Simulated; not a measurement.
## Mg3SiO (model cell, started as antiperovskite), mode at q = (0.25, -0.5, -0.5) of 38.6i cm⁻¹, pattern of space group no. 140: energy from the parent against largest atomic shift, fitted and tested on a withheld row

System: Mg3SiO (model cell, started as antiperovskite), mode at q = (0.25, -0.5, -0.5) of 38.6i cm⁻¹, pattern of space group no. 140, 4 Si, 4 O and 12 Mg in the cell. Cell as run: a = 5.924, b = 5.924, c = 9.367 Å, angles 71.6, 71.6, 90.0°, 20 atoms. From the study “Mg3SiO (model cell, started as antiperovskite): a soft mode frozen in”.

Method: DFT PBEsol, scalar-relativistic, plane waves, PAW; PAW set soft_1. Settings shared by all rows: cutoff 420 eV, Methfessel-Paxton occupations, smearing width 0.2 eV. How so shallow a well moves with the k mesh was not tested. Of the 2 patterns followed to their end from this parent, this one ends 0.212 meV/atom above the lowest, P4/mbm. Another end point lies within 1 meV/atom; how such a difference moves with mesh and cutoff was not tested. Each path keeps the symmetry of its pattern, so a lower phase may lie along a pattern not tried. A phonon run warned that its eigensolver left some bands unconverged in a pass. The starting cell was built on a prototype and not taken from a measurement, so the phase need not exist.

Computed values, one withheld:

| largest atomic shift (Å) | energy from the parent (meV/atom) |
| --- | --- |
| 0 | 0.00 |
| 0.04 | -0.04 |
| 0.08 | -0.16 |
| 0.14 | ? |
| 0.22 | -0.45 |
| 0.32 | 1.24 |
| 0.45 | 10.90 |

**Question.** Choose a law, fit it, and give the withheld energy from the parent (largest atomic shift = 0.14 Å).

**Law.** Measured from the parent, where it is zero, the energy is expanded in even powers of the amplitude, as for a mode whose two signs are alike. In symbols, E = c2 u² + c4 u⁴ + c6 u⁶, with energy from the parent in meV/atom.

**Fit.** Least squares on 5 rows gives c2 = -27.7744, c4 = 375.637 and c6 = 134.983.

```
largest atomic shift (Å)  computed     fit  computed − fit
                    0.04     -0.04  -0.043           0.003
                    0.08     -0.16  -0.162           0.002
                    0.22     -0.45  -0.449          -0.001
                    0.32      1.24   1.240           0.000
                    0.45     10.90  10.900           0.000
```

The quadratic term is negative, so the parent is unstable along this mode; the fit's minimum lies at u = 0.19 Å, 0.507 meV/atom down.

**Prediction.** At largest atomic shift = 0.14 Å the law predicts -0.399 meV/atom. The computed value is -0.40 meV/atom, within one unit of its last digit of the prediction. The row lies between fitted rows, so this is an interpolation. The miss is of the size of the rounding of the printed values.

Wall times in the study that this comes from, which may hold more runs than are used here (PBEsol, Mg3SiO, cutoff 420 eV), all on 8 threads of Arm Neoverse V2, shared host:

| run | atoms | k-mesh | q-mesh | runs | wall time |
| --- | --- | --- | --- | --- | --- |
| SCF | 5 | 4×4×4 | – | 1 | 0.38 s |
| cell relaxation | 5 | 8×8×8 | – | 3 | 1.3 to 3.9 s each |
| DFPT phonons | 5 | 8×8×8 | – | 1 | 13 s |
| DFPT phonons | 5 | 8×8×8 | 4×4×4 | 1 | 4.6 min |
| SCF | 10 | 8×6×6 | – | 8 | 1.3 to 2.5 s each |
| cell relaxation | 10 | 8×6×6 | – | 1 | 14 s |
| cell relaxation | 10 | 6×6×8 | – | 1 | 5.7 s |
| DFPT phonons | 10 | 6×6×8 | – | 1 | 74 s |
| SCF | 20 | 6×6×6 | – | 7 | 6.8 to 7.5 s each |

[Logs are printed without paths, hosts, clocks, repeated set-up lines and the standing remarks that a program may print on its own settings, such as how far it seeks lower states.]

[Hosts, paths, dates, database ids (printed as entryN), source tags and the programs' standing remarks are cut or masked in the printed files.]
